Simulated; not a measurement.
# CdSe monolayer under biaxial strain in the plane of the sheet, part 2 of 2

Wanted: the shifts of the zone-centre modes of CdSe monolayer with strain.

DFT PBEsol, scalar-relativistic, plane waves, PAW; PAW set soft_1.

So far, highest optical mode at the zone centre (no LO-TO term) (cm⁻¹): step 4 (zone-centre response at rest) 213.

### 6. Modes of this member: biaxial strain of +5 % in the plane of the sheet (continued)

Without the LO-TO term. Patterns of degenerate modes are one choice out of their space. The modes at Γ (shares of kinetic energy by element, %):

| mode | frequency (cm⁻¹) | symmetry | Cd % | Se % |
| --- | --- | --- | --- | --- |
| 1 | 0.0 | acoustic | 59 | 41 |
| 2 | 0.0 | acoustic | 59 | 41 |
| 3 | 0.0 | acoustic | 59 | 41 |
| 4 | 41.5 | A1 | 41 | 59 |
| 5 | 163.1 | E | 41 | 59 |
| 6 | 163.1 | E | 41 | 59 |

Displacements in mode 4 (41.5 cm⁻¹), the largest set to 1:
```
Cd1  0.00  0.00 -0.70
Se2  0.00  0.00  1.00
```

Displacements in mode 6 (163.1 cm⁻¹), the largest set to 1:
```
Cd1  0.00 -0.70  0.00
Se2  0.00  1.00  0.00
```

The lowest optical mode is real, 41.5 cm⁻¹, and the highest lies at 163.1 cm⁻¹.

For the highest optical mode at the zone centre (no LO-TO term), step 4 gave 213 cm⁻¹; this run, with strain 5 %, gives 163 cm⁻¹ (-23 %).

### 7. Relaxation of a member: biaxial strain of -3 % in the plane of the sheet

The cell takes a biaxial strain of -3 % in the plane of the sheet. The cell is held, and the atoms relax in it.

The input, input.yaml:

```yaml
crystal:
  lattice:
    - [4.2306131057, 0.0, 0.0]
    - [-2.1153065528, 3.6638184231, 0.0]
    - [0.0, 0.0, 24.4]
  atoms:
    - { symbol: Cd, position: [0.3333333333, 0.6666666667, 0.4192299024] }
    - { symbol: Se, position: [0.6666666667, 0.3333333333, 0.4004422288] }
  periodic: [true, true, false]
kpoints:
  mp_grid: { grid: [9, 9, 1] }
hamiltonian:
  xc: pbesol
  pseudopotentials: { kind: paw, paw: { folder: soft_1 }, xc_functional: pbe }
scf:
  occupations: { method: gaussian, width: 0.02 }
output:
  forces: true
  stress: true
  eigenvalues: true
relax:
  adjacent_minimum: "off"
  f_tol: 0.001
  max_steps: 60
```

Launch:

```
$ dft run input.yaml --threads 4 --pin off --max-ram 16384MiB --backend cpu --events-out ev --progress --plain --runs-dir out
```

Elapsed: 14 s, on 4 threads of Arm Neoverse V1, shared host; peak memory 0.67 GiB; 53 s of CPU time.

Step by step:

| step | energy less that of the first step (eV) | largest force component (eV/Å) |
| --- | --- | --- |
| 1 | 0.0000 | 0.0856 |
| 2 | -0.0024 | 0.0479 |
| 3 | -0.0033 | 0.0093 |
| 4 | -0.0033 | 0.0013 |
| 5 | -0.0033 | 0.0001 |

The run keeps the 6 symmetry operations that it works with, so distortions that break them were not tested.

The atoms that moved most (Å):

| atom | dx | dy | dz | length |
| --- | --- | --- | --- | --- |
| Cd1 | 0.000 | 0.000 | 0.036 | 0.036 |
| Se2 | 0.000 | 0.000 | -0.036 | 0.036 |

The relaxed structure:

```cif
data_structure
_symmetry_space_group_name_H-M 'P 1'
_symmetry_Int_Tables_number 1
_cell_length_a 4.2306
_cell_length_b 4.2306
_cell_length_c 24.4000
_cell_angle_alpha 90.000
_cell_angle_beta 90.000
_cell_angle_gamma 120.000
_cell_volume 378.20
loop_
_atom_site_label
_atom_site_type_symbol
_atom_site_fract_x
_atom_site_fract_y
_atom_site_fract_z
_atom_site_occupancy
Cd1 Cd 0.33333 0.66667 0.42072 1
Se2 Se 0.66667 0.33333 0.39895 1
```

This step gave:

```yaml
gap_on_the_k_mesh: 1.504 eV
area_per_atom: 7.75 Å²
```

The largest force component left is 0.053 meV/Å.

### 8. Zone-centre modes of the member: biaxial strain of -3 % in the plane of the sheet

The zone-centre modes follow for biaxial strain of -3 % in the plane of the sheet.

input.yaml, the sections that differ from step 7:

```yaml
crystal:
  lattice:
    - [4.2306131057, 0.0, 0.0]
    - [-2.1153065528, 3.6638184231, 0.0]
    - [0.0, 0.0, 24.4]
  atoms:
    - { symbol: Cd, position: [0.3333333333, 0.6666666667, 0.4207194765] }
    - { symbol: Se, position: [0.6666666667, 0.3333333333, 0.3989526547] }
  periodic: [true, true, false]
scf:
  occupations: { method: fixed }
output:
  eigenvalues: true
phonons:
  method: dfpt
# kpoints, hamiltonian: as in step 7
# relax: removed
```

It took 35 s on 4 threads; peak memory 1.2 GiB.

Numbers from this step:

* sum-rule residual before enforcement: 5.36e-5 eV/Å²
* highest optical mode at the zone centre (no LO-TO term): 227.7 cm⁻¹
* lowest optical zone-centre mode: 90.35 cm⁻¹

Without the LO-TO term. Patterns of degenerate modes are one choice out of their space. Modes at Γ, with each element's share of the kinetic energy:

| mode | frequency (cm⁻¹) | symmetry | Cd % | Se % |
| --- | --- | --- | --- | --- |
| 1 | 0.0 | acoustic | 59 | 41 |
| 2 | 0.0 | acoustic | 59 | 41 |
| 3 | 0.0 | acoustic | 59 | 41 |
| 4 | 90.3 | A1 | 41 | 59 |
| 5 | 227.7 | E | 41 | 59 |
| 6 | 227.7 | E | 41 | 59 |

Displacements in mode 4 (90.3 cm⁻¹), the largest set to 1:
```
Cd1  0.00  0.00 -0.70
Se2  0.00  0.00  1.00
```

Displacements in mode 6 (227.7 cm⁻¹), the largest set to 1:
```
Cd1  0.00 -0.70  0.00
Se2  0.00  1.00  0.00
```

The lowest optical mode is real, 90.3 cm⁻¹, and the highest lies at 227.7 cm⁻¹.

Between step 4 and this run (strain -3 %) the value for the highest optical mode at the zone centre (no LO-TO term) moves from 213 cm⁻¹ to 228 cm⁻¹ (+7 %).

### 9. All members side by side

The members are set side by side, also those not shown above.

Energies are extrapolated to zero smearing, and E0 is that at rest; the cell is clamped and the atoms are relaxed. State of the crystal along the series:

| strain (%) | E - E0 (meV/atom) | gap on mesh (eV) |
| --- | --- | --- |
| -3 | 23.25 | 1.504 |
| -2 | 10.34 | 1.429 |
| -1 | 2.577 | 1.343 |
| 0 | 0 | 1.247 |
| 1 | 2.59 | 1.146 |
| 2 | 10.3 | 0.9657 |
| 3 | 23.69 | 0.8425 |
| 4 | 42.6 | 0.7233 |
| 5 | 66.42 | 0.6082 |

Optical modes are counted from below at rest and tracked from member to member by their patterns, and modes that stay within 0.3 cm⁻¹ of each other stand once; labels, where given, are those at rest; the cell is clamped and the atoms are relaxed. Optical modes along the series:

| strain (%) | optical mode 1 A1 (cm⁻¹) | optical mode 2 E (cm⁻¹) |
| --- | --- | --- |
| -3 | 90.35 | 227.7 |
| -2 | 79.1 | 223.6 |
| -1 | 67.02 | 218.5 |
| 0 | 52.43 | 212.7 |
| 1 | 34.84 | 205.8 |
| 2 | 11.27 | 197.6 |
| 3 | 27.6 | 185.8 |
| 4 | 35.93 | 174.3 |
| 5 | 41.54 | 163.1 |

Value and slope at zero strain of a cubic (a lower polynomial where under five rows exist) through the rows within 2 % of rest. Slopes at rest:

| mode | frequency (cm⁻¹) | shift per percent of strain (cm⁻¹) |
| --- | --- | --- |
| optical mode 2 E | 212.7 | -6.27 |

### 10. Outcome

```yaml
members: 9
highest_optical_mode_at_the_zone_centre_no_lo_to_term_at_rest: 212.7 cm⁻¹
optical_mode_2_e_shift_per_percent: -6.27 cm⁻¹
```

What this shows: Within 2 % of rest optical mode 2 E bends away from a straight line, so a single slope holds only near rest. These are harmonic frequencies at zero temperature: anharmonic shifts, linewidths and thermal expansion are left out. The starting cell was built on a prototype and not taken from a measurement. The PAW files were made for PBE; the program adapts parts of them to the functional of the run, but their partial waves stay those of PBE, an approximation that was not tested in this session. Only the zone centre was solved, so an instability at another wavevector cannot show here. In a sheet the LO-TO splitting vanishes at the zone centre, so no such term is missing here.

[Logs are printed without paths, hosts, clocks, repeated set-up lines and the standing remarks that a program may print on its own settings, such as how far it seeks lower states.]

[Hosts, paths, dates, database ids (printed as entryN), source tags and the programs' standing remarks are cut or masked in the printed files.]
